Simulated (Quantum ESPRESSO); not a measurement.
# 2H-MoSe2, 1 layer: a series in biaxial strain, part 2 of 6

Aim: how the results for 2H-MoSe2, 1 layer change with biaxial strain.

Quantum ESPRESSO 7.5; plane-wave DFT, PBE, GBRV ultrasoft pseudopotentials.

So far. Step 2 (Relaxing cell and ions of the reference):  The last row is no step: it is a fresh SCF in the final cell with a new plane-wave basis, +0 meV from the row before.

## (3) Relaxing the ions, -4 %

File m0.relax.in:

```
&control
  prefix = 'm0.relax'
  outdir = './out'
  pseudo_dir = './pseudo'
  nstep = 40
  forc_conv_thr = 0.0003
  calculation = 'relax'
  tstress = .true.
/
&system
  ibrav = 0
  nat = 3
  ntyp = 2
  ecutwfc = 50
  ecutrho = 250
  occupations = 'smearing'
  smearing = 'fd'
  degauss = 0.002
/
&electrons
  conv_thr = 1e-09
  mixing_beta = 0.4
  electron_maxstep = 120
  mixing_mode = 'plain'
/
&ions
/
ATOMIC_SPECIES
  Se  78.9710  se_pbe_v1.uspp.F.UPF
  Mo  95.9500  mo_pbe_v1.uspp.F.UPF
CELL_PARAMETERS angstrom
  3.18560168544000 0.00000000000000 0.00000000000000
  -1.59280084224000 2.75881198560000 0.00000000000000
  0.00000000000000 0.00000000000000 18.53106367400000
ATOMIC_POSITIONS crystal
  Se  0.333333333300 0.666666666700 0.409929384600
  Mo  0.000000000000 0.000000000000 0.500000000000
  Se  0.333333333300 0.666666666700 0.590070615400
K_POINTS automatic
  12 12 1 0 0 0
```

Launch:

```
OMP_NUM_THREADS=1 mpirun -n 4 pw.x -nk 4 -in m0.relax.in > m0.relax.out
```

The program printed:

```text
[banner, memory and clock lines left out]
Program PWSCF v.7.5 starts
[citation notice left out]

[...]
Message from routine setup:
[...]
bravais-lattice index     =            0
     lattice parameter (alat)  =       6.0199  a.u.
     unit-cell volume          =    1099.0325 (a.u.)^3
     number of atoms/cell      =            3
     number of atomic types    =            2
     number of electrons       =        26.00
     number of Kohn-Sham states=           17
     kinetic-energy cutoff     =      50.0000  Ry
     charge density cutoff     =     250.0000  Ry
     scf convergence threshold =      1.0E-09
     mixing beta               =       0.4000
     number of iterations used =            8  plain     mixing
     energy convergence thresh.=      1.0E-04
     force convergence thresh. =      3.0E-04
     Exchange-correlation= SLA  PW   PBE  PBE
                           (   1   4   3   4   0   0   0)
     nstep                     =           40

[...]
PseudoPot. # 1 for Se read from file:
     ./pseudo/se_pbe_v1.uspp.F.UPF
     Pseudo is Ultrasoft + core correction, Zval =  6.0
     Generated by new atomic code, or converted to UPF format
     Using radial grid of  877 points,  6 beta functions with:
                l(1) =   0
                l(2) =   0
                l(3) =   1
                l(4) =   1
                l(5) =   2
                l(6) =   2
     Q(r) pseudized with  8 coefficients,  rinner =    1.300   1.300   1.300
                                                       1.300   1.300

     PseudoPot. # 2 for Mo read from file:
     ./pseudo/mo_pbe_v1.uspp.F.UPF
     Pseudo is Ultrasoft + core correction, Zval = 14.0
     Generated by new atomic code, or converted to UPF format
     Using radial grid of  889 points,  6 beta functions with:
                l(1) =   0
                l(2) =   0
                l(3) =   1
                l(4) =   1
                l(5) =   2
                l(6) =   2
     Q(r) pseudized with  6 coefficients,  rinner =    1.000   1.000   1.000
                                                       1.000   1.000

     atomic species   valence    mass     pseudopotential
     Se                6.00    78.97100     Se( 1.00)
     Mo               14.00    95.95000     Mo( 1.00)

     12 Sym. Ops. (no inversion) found

[...]
number of k points=    19  Fermi-Dirac smearing, width (Ry)=  0.0020
[...]
Dense  grid:    73293 G-vectors     FFT dimensions: (  32,  32, 180)

     Smooth grid:    52579 G-vectors     FFT dimensions: (  27,  27, 160)

     Initial potential from superposition of free atoms

     starting charge      25.9988, renormalised to      26.0000

     negative rho (up, down):  2.225E-03 0.000E+00
     Starting wfcs are   21 randomized atomic wfcs

     per-process dynamical memory:    57.8 Mb

     Self-consistent Calculation

     iteration #  1     ecut=    50.00 Ry     beta= 0.40
     Davidson diagonalization with overlap
     ethr =  1.00E-02,  avg # of iterations =  2.0

     negative rho (up, down):  2.286E-03 0.000E+00

     total energy              =    -226.56566736 Ry
     estimated scf accuracy    <       0.28999518 Ry

     iteration #  2     ecut=    50.00 Ry     beta= 0.40
[...]
negative rho (up, down):  2.194E-03 0.000E+00

[...]
total energy              =    -226.59462139 Ry
     estimated scf accuracy    <       0.76050951 Ry

     iteration #  3     ecut=    50.00 Ry     beta= 0.40
[...]
negative rho (up, down):  2.201E-03 0.000E+00

[...]
total energy              =    -226.67909521 Ry
     estimated scf accuracy    <       0.00905999 Ry

     iteration #  4     ecut=    50.00 Ry     beta= 0.40
[...]
negative rho (up, down):  2.223E-03 0.000E+00

[...]
total energy              =    -226.68123423 Ry
     estimated scf accuracy    <       0.00652343 Ry

     iteration #  5     ecut=    50.00 Ry     beta= 0.40
[...]
negative rho (up, down):  2.236E-03 0.000E+00

[...]
total energy              =    -226.68208295 Ry
     estimated scf accuracy    <       0.00026014 Ry

     iteration #  6     ecut=    50.00 Ry     beta= 0.40
[...]
negative rho (up, down):  2.241E-03 0.000E+00

[...]
total energy              =    -226.68218689 Ry
     estimated scf accuracy    <       0.00001614 Ry

     iteration #  7     ecut=    50.00 Ry     beta= 0.40
[...]
negative rho (up, down):  2.246E-03 0.000E+00

[...]
total energy              =    -226.68219598 Ry
     estimated scf accuracy    <       0.00000223 Ry

     iteration #  8     ecut=    50.00 Ry     beta= 0.40
[...]
negative rho (up, down):  2.247E-03 0.000E+00

[...]
total energy              =    -226.68219656 Ry
     estimated scf accuracy    <       0.00000012 Ry

     iteration #  9     ecut=    50.00 Ry     beta= 0.40
[...]
negative rho (up, down):  2.248E-03 0.000E+00

[...]
total energy              =    -226.68219669 Ry
     estimated scf accuracy    <       0.00000003 Ry

     iteration # 10     ecut=    50.00 Ry     beta= 0.40
[...]
negative rho (up, down):  2.249E-03 0.000E+00

[...]
total energy              =    -226.68219670 Ry
     estimated scf accuracy    <          2.4E-09 Ry

     iteration # 11     ecut=    50.00 Ry     beta= 0.40
[...]
negative rho (up, down):  2.249E-03 0.000E+00

[...]
End of self-consistent calculation

          k = 0.0000 0.0000 0.0000 (  6583 PWs)   bands (ev):

   -60.2075 -34.4474 -34.1428 -34.1428 -14.1642 -13.0907  -5.2927  -1.6800
    -1.5826  -1.5826  -0.4875  -0.4875  -0.0727   3.7674   3.7674   4.0227
     4.0227

          k = 0.0000 0.0962 0.0000 (  6557 PWs)   bands (ev):

   -60.2050 -34.4419 -34.1683 -34.1485 -14.0533 -13.0291  -5.1601  -1.9251
    -1.8519  -1.4699  -0.6654  -0.4149  -0.0750   3.4475   3.4902   3.8500
     3.9232

[...]
the Fermi energy is     1.0962 ev

!    total energy              =    -226.68219670 Ry
     estimated scf accuracy    <          2.3E-10 Ry
     smearing contrib. (-TS)   =      -0.00000000 Ry
     internal energy E=F+TS    =    -226.68219670 Ry

     The total energy is F=E-TS. E is the sum of the following terms:
     one-electron contribution =    -961.82122145 Ry
     hartree contribution      =     482.92945474 Ry
     xc contribution           =     -79.00053253 Ry
     ewald contribution        =     331.21010254 Ry

     convergence has been achieved in  11 iterations

     negative rho (up, down):  2.249E-03 0.000E+00

     Forces acting on atoms (cartesian axes, Ry/au):

     atom    1 type  1   force =     0.00000000    0.00000000   -0.03326867
     atom    2 type  2   force =     0.00000000    0.00000000    0.00000000
     atom    3 type  1   force =     0.00000000    0.00000000    0.03326867

     Total force =     0.047049     Total SCF correction =     0.000009

     Computing stress (Cartesian axis) and pressure

     negative rho (up, down):  2.249E-03 0.000E+00
          total   stress  (Ry/bohr**3)                   (kbar)     P=       39.22
   0.00030476  -0.00000000   0.00000000           44.83       -0.00        0.00
  -0.00000000   0.00030476   0.00000000           -0.00       44.83        0.00
   0.00000000  -0.00000000   0.00019040            0.00       -0.00       28.01

     BFGS Geometry Optimization
     Energy error            =      2.2E-03 Ry
     Gradient error          =      3.3E-02 Ry/Bohr

     number of scf cycles    =   1
     number of bfgs steps    =   0

     energy             new  =    -226.6821967003 Ry

     new trust radius        =       0.0332686666 bohr
     new conv_thr            =       0.0000000010 Ry

ATOMIC_POSITIONS (crystal)
Se               0.3333333333        0.6666666667        0.4089793571
Mo               0.0000000000        0.0000000000        0.5000000000
Se               0.3333333333        0.6666666667        0.5910206429

[...]
NEW-OLD atomic charge density approx. for the potential

     negative rho (up, down):  2.235E-03 0.000E+00

     per-process dynamical memory:    62.1 Mb

[...]
!    total energy              =    -226.68399074 Ry
[...]
Total force =     0.029348     Total SCF correction =     0.000035
[...]
number of bfgs steps    =   1
[...]
energy             new  =    -226.6839907412 Ry
[...]
new trust radius        =       0.0365955332 bohr
[...]
!    total energy              =    -226.68502603 Ry
[...]
Total force =     0.010818     Total SCF correction =     0.000020
[...]
number of bfgs steps    =   2
[...]
energy             new  =    -226.6850260252 Ry
[...]
new trust radius        =       0.0213645745 bohr
[...]
!    total energy              =    -226.68519539 Ry
[...]
Total force =     0.000445     Total SCF correction =     0.000013
[...]
number of bfgs steps    =   3
[...]
energy             new  =    -226.6851953878 Ry
[...]
new trust radius        =       0.0009162141 bohr
[...]
Self-consistent Calculation

     iteration #  1     ecut=    50.00 Ry     beta= 0.40
     Davidson diagonalization with overlap
     ethr =  1.00E-06,  avg # of iterations =  2.0

     Threshold (ethr) on eigenvalues was too large:
     Diagonalizing with lowered threshold

     Davidson diagonalization with overlap
     ethr =  2.98E-10,  avg # of iterations =  5.3

     negative rho (up, down):  2.230E-03 0.000E+00

     total energy              =    -226.68519563 Ry
     estimated scf accuracy    <       0.00000013 Ry

[...]
iteration #  6     ecut=    50.00 Ry     beta= 0.40
[...]
negative rho (up, down):  2.231E-03 0.000E+00

[...]
End of self-consistent calculation

          k = 0.0000 0.0000 0.0000 (  6583 PWs)   bands (ev):

   -60.1938 -34.4161 -34.1052 -34.1052 -14.0061 -13.0650  -5.1408  -1.7669
    -1.3063  -1.3063  -0.2579  -0.2579  -0.1751   3.7708   3.7708   3.9344
     3.9344

          k = 0.0000 0.0962 0.0000 (  6557 PWs)   bands (ev):

   -60.1913 -34.4110 -34.1299 -34.1108 -13.8967 -12.9993  -5.0059  -1.9465
    -1.5803  -1.1956  -0.4341  -0.2612  -0.1653   3.3962   3.4387   3.7687
     3.9103

[...]
the Fermi energy is     1.2279 ev

!    total energy              =    -226.68519568 Ry
     estimated scf accuracy    <          2.6E-12 Ry
     smearing contrib. (-TS)   =      -0.00000000 Ry
     internal energy E=F+TS    =    -226.68519568 Ry

     The total energy is F=E-TS. E is the sum of the following terms:
     one-electron contribution =    -949.25407257 Ry
     hartree contribution      =     476.68244797 Ry
     xc contribution           =     -78.92135894 Ry
     ewald contribution        =     324.80778786 Ry

     convergence has been achieved in   6 iterations

     negative rho (up, down):  2.231E-03 0.000E+00

     Forces acting on atoms (cartesian axes, Ry/au):

     atom    1 type  1   force =    -0.00000000    0.00000000   -0.00000603
     atom    2 type  2   force =     0.00000000    0.00000000    0.00000000
     atom    3 type  1   force =     0.00000000    0.00000000    0.00000603

     Total force =     0.000009     Total SCF correction =     0.000002
     SCF correction compared to forces is large: reduce conv_thr to get better values

     Computing stress (Cartesian axis) and pressure

     negative rho (up, down):  2.231E-03 0.000E+00
          total   stress  (Ry/bohr**3)                   (kbar)     P=       22.84
   0.00023320  -0.00000000   0.00000000           34.31       -0.00        0.00
  -0.00000000   0.00023320   0.00000000           -0.00       34.31        0.00
   0.00000000  -0.00000000  -0.00000068            0.00       -0.00       -0.10

     Energy error            =      2.9E-07 Ry
     Gradient error          =      6.0E-06 Ry/Bohr

     bfgs converged in   5 scf cycles and   4 bfgs steps
     (criteria: energy <  1.0E-04 Ry, force <  3.0E-04 Ry/Bohr)

     End of BFGS Geometry Optimization

     Final energy             =    -226.6851956821 Ry

     File ./out/m0.relax.bfgs deleted, as requested
Begin final coordinates

ATOMIC_POSITIONS (crystal)
Se               0.3333333333        0.6666666667        0.4072980716
Mo              -0.0000000000       -0.0000000000        0.5000000000
Se               0.3333333333        0.6666666667        0.5927019284
End final coordinates

[...]
```

It took 82 s on 4 MPI ranks of Arm Neoverse V1, shared host; peak memory 0.56 GiB; 5.4 min of CPU time.

Step by step:

| step | energy less that of the first step (eV) | largest force (eV/Å) |
| --- | --- | --- |
| 1 | 0.0000 | 0.8554 |
| 2 | -0.0244 | 0.5336 |
| 3 | -0.0385 | 0.1967 |
| 4 | -0.0408 | 0.0081 |
| 5 | -0.0408 | 0.0002 |

The atoms that moved most (Å):

| atom | dx | dy | dz | length |
| --- | --- | --- | --- | --- |
| Se1 | 0.000 | 0.000 | -0.049 | 0.049 |
| Se3 | 0.000 | 0.000 | 0.049 | 0.049 |

Final coordinates:

```xyz
3
Lattice="3.1856 0.0000 0.0000 -1.5928 2.7588 0.0000 0.0000 0.0000 18.5311" Properties=species:S:1:pos:R:3
Se    0.0000    1.8392    7.5477
Mo    0.0000    0.0000    9.2655
Se    0.0000    1.8392   10.9834
```

The relaxation lowers the energy by 14 meV an atom.

Numbers from this step:

* free energy: -3084.2092 eV
* Fermi energy: 1.228 eV

## (4) Self-consistent run, -4 %

The self-consistent run of this member.

File m0.scf.in:

```
&control
  prefix = 'm0.scf'
  outdir = './out'
  pseudo_dir = './pseudo'
  calculation = 'scf'
  tprnfor = .true.
/
&system
  ibrav = 0
  nat = 3
  ntyp = 2
  ecutwfc = 40
  ecutrho = 200
  occupations = 'smearing'
  smearing = 'fd'
  degauss = 0.002
  nbnd = 17
/
&electrons
  conv_thr = 1e-09
  mixing_beta = 0.4
  electron_maxstep = 120
  mixing_mode = 'plain'
/
ATOMIC_SPECIES
  Se  78.9710  se_pbe_v1.uspp.F.UPF
  Mo  95.9500  mo_pbe_v1.uspp.F.UPF
CELL_PARAMETERS angstrom
  3.18560168544000 0.00000000000000 0.00000000000000
  -1.59280084224000 2.75881198560000 0.00000000000000
  0.00000000000000 0.00000000000000 18.53106367400000
ATOMIC_POSITIONS crystal
  Se  0.333333333300 0.666666666700 0.407298071600
  Mo  0.000000000000 0.000000000000 0.500000000000
  Se  0.333333333300 0.666666666700 0.592701928400
K_POINTS automatic
  12 12 1 0 0 0
```

Launch:

```
OMP_NUM_THREADS=1 mpirun -n 4 pw.x -nk 4 -in m0.scf.in > m0.scf.out
```

The program printed:

```text
[banner, memory and clock lines left out]
Program PWSCF v.7.5 starts
[citation notice left out]

[...]
Message from routine setup:
[...]
bravais-lattice index     =            0
     lattice parameter (alat)  =       6.0199  a.u.
     unit-cell volume          =    1099.0325 (a.u.)^3
     number of atoms/cell      =            3
     number of atomic types    =            2
     number of electrons       =        26.00
     number of Kohn-Sham states=           17
     kinetic-energy cutoff     =      40.0000  Ry
     charge density cutoff     =     200.0000  Ry
     scf convergence threshold =      1.0E-09
     mixing beta               =       0.4000
     number of iterations used =            8  plain     mixing
     Exchange-correlation= SLA  PW   PBE  PBE
                           (   1   4   3   4   0   0   0)

[...]
PseudoPot. # 1 for Se read from file:
     ./pseudo/se_pbe_v1.uspp.F.UPF
     Pseudo is Ultrasoft + core correction, Zval =  6.0
     Generated by new atomic code, or converted to UPF format
     Using radial grid of  877 points,  6 beta functions with:
                l(1) =   0
                l(2) =   0
                l(3) =   1
                l(4) =   1
                l(5) =   2
                l(6) =   2
     Q(r) pseudized with  8 coefficients,  rinner =    1.300   1.300   1.300
                                                       1.300   1.300

     PseudoPot. # 2 for Mo read from file:
     ./pseudo/mo_pbe_v1.uspp.F.UPF
     Pseudo is Ultrasoft + core correction, Zval = 14.0
     Generated by new atomic code, or converted to UPF format
     Using radial grid of  889 points,  6 beta functions with:
                l(1) =   0
                l(2) =   0
                l(3) =   1
                l(4) =   1
                l(5) =   2
                l(6) =   2
     Q(r) pseudized with  6 coefficients,  rinner =    1.000   1.000   1.000
                                                       1.000   1.000

     atomic species   valence    mass     pseudopotential
     Se                6.00    78.97100     Se( 1.00)
     Mo               14.00    95.95000     Mo( 1.00)

     12 Sym. Ops. (no inversion) found

[...]
number of k points=    19  Fermi-Dirac smearing, width (Ry)=  0.0020
[...]
Dense  grid:    52579 G-vectors     FFT dimensions: (  27,  27, 160)

     Smooth grid:    37461 G-vectors     FFT dimensions: (  25,  25, 144)

     Initial potential from superposition of free atoms

     starting charge      25.9988, renormalised to      26.0000

     negative rho (up, down):  2.267E-03 0.000E+00
     Starting wfcs are   21 randomized atomic wfcs

     per-process dynamical memory:    42.6 Mb

     Self-consistent Calculation

     iteration #  1     ecut=    40.00 Ry     beta= 0.40
     Davidson diagonalization with overlap
     ethr =  1.00E-02,  avg # of iterations =  2.0

     negative rho (up, down):  2.339E-03 0.000E+00

     total energy              =    -226.55871279 Ry
     estimated scf accuracy    <       0.30454332 Ry

     iteration #  2     ecut=    40.00 Ry     beta= 0.40
[...]
negative rho (up, down):  2.267E-03 0.000E+00

[...]
total energy              =    -226.57957914 Ry
     estimated scf accuracy    <       0.95244911 Ry

     iteration #  3     ecut=    40.00 Ry     beta= 0.40
[...]
negative rho (up, down):  2.277E-03 0.000E+00

[...]
total energy              =    -226.68070283 Ry
     estimated scf accuracy    <       0.00926185 Ry

     iteration #  4     ecut=    40.00 Ry     beta= 0.40
[...]
negative rho (up, down):  2.297E-03 0.000E+00

[...]
total energy              =    -226.68296061 Ry
     estimated scf accuracy    <       0.00831790 Ry

     iteration #  5     ecut=    40.00 Ry     beta= 0.40
[...]
negative rho (up, down):  2.312E-03 0.000E+00

[...]
total energy              =    -226.68400814 Ry
     estimated scf accuracy    <       0.00028049 Ry

     iteration #  6     ecut=    40.00 Ry     beta= 0.40
[...]
negative rho (up, down):  2.318E-03 0.000E+00

[...]
total energy              =    -226.68411577 Ry
     estimated scf accuracy    <       0.00001260 Ry

     iteration #  7     ecut=    40.00 Ry     beta= 0.40
[...]
negative rho (up, down):  2.324E-03 0.000E+00

[...]
total energy              =    -226.68412431 Ry
     estimated scf accuracy    <       0.00000328 Ry

     iteration #  8     ecut=    40.00 Ry     beta= 0.40
[...]
negative rho (up, down):  2.325E-03 0.000E+00

[...]
total energy              =    -226.68412496 Ry
     estimated scf accuracy    <       0.00000017 Ry

     iteration #  9     ecut=    40.00 Ry     beta= 0.40
[...]
negative rho (up, down):  2.327E-03 0.000E+00

[...]
total energy              =    -226.68412517 Ry
     estimated scf accuracy    <       0.00000003 Ry

     iteration # 10     ecut=    40.00 Ry     beta= 0.40
[...]
negative rho (up, down):  2.327E-03 0.000E+00

[...]
total energy              =    -226.68412518 Ry
     estimated scf accuracy    <          3.2E-09 Ry

     iteration # 11     ecut=    40.00 Ry     beta= 0.40
[...]
negative rho (up, down):  2.328E-03 0.000E+00

[...]
End of self-consistent calculation

          k = 0.0000 0.0000 0.0000 (  4619 PWs)   bands (ev):

   -60.1940 -34.4153 -34.1044 -34.1044 -14.0054 -13.0642  -5.1401  -1.7660
    -1.3056  -1.3056  -0.2572  -0.2572  -0.1741   3.7716   3.7716   3.9354
     3.9354

          k = 0.0000 0.0962 0.0000 (  4649 PWs)   bands (ev):

   -60.1916 -34.4102 -34.1291 -34.1100 -13.8959 -12.9984  -5.0052  -1.9457
    -1.5796  -1.1948  -0.4334  -0.2605  -0.1643   3.3974   3.4396   3.7697
     3.9111

[...]
the Fermi energy is     1.2286 ev

!    total energy              =    -226.68412518 Ry
     estimated scf accuracy    <          4.0E-10 Ry
     smearing contrib. (-TS)   =      -0.00000000 Ry
     internal energy E=F+TS    =    -226.68412518 Ry

     The total energy is F=E-TS. E is the sum of the following terms:
     one-electron contribution =    -949.25314041 Ry
     hartree contribution      =     476.68338508 Ry
     xc contribution           =     -78.92215760 Ry
     ewald contribution        =     324.80778775 Ry

     convergence has been achieved in  11 iterations

     negative rho (up, down):  2.328E-03 0.000E+00

     Forces acting on atoms (cartesian axes, Ry/au):

     atom    1 type  1   force =     0.00000000    0.00000000   -0.00000123
     atom    2 type  2   force =     0.00000000    0.00000000    0.00000000
     atom    3 type  1   force =     0.00000000    0.00000000    0.00000123

     Total force =     0.000002     Total SCF correction =     0.000001
     SCF correction compared to forces is large: reduce conv_thr to get better values

[...]
```

Wall time 13 s (4 MPI ranks); peak memory 0.44 GiB.

This step gave:

| Property | Result |
| --- | --- |
| free energy | -3084.1946 eV |
| Fermi energy | 1.229 eV |
| valence top, on the run's zero | 0.5857 eV |
| conduction bottom, on the run's zero | 1.984 eV |
| gap by band count | 1.398 eV |

(Part 2 of 6 ends here.)

[Logs are printed without paths, hosts, clocks, repeated set-up lines and the standing remarks that a program may print on its own settings, such as how far it seeks lower states.]

[Hosts, paths, dates, database ids (printed as entryN), source tags and the programs' standing remarks are cut or masked in the printed files.]

[Maps of the electrostatic potential energy from the unnamed code leave out the sawtooth potential of an applied field or a dipole correction, so their vacuum need not be flat; planar profiles and work functions include it.]
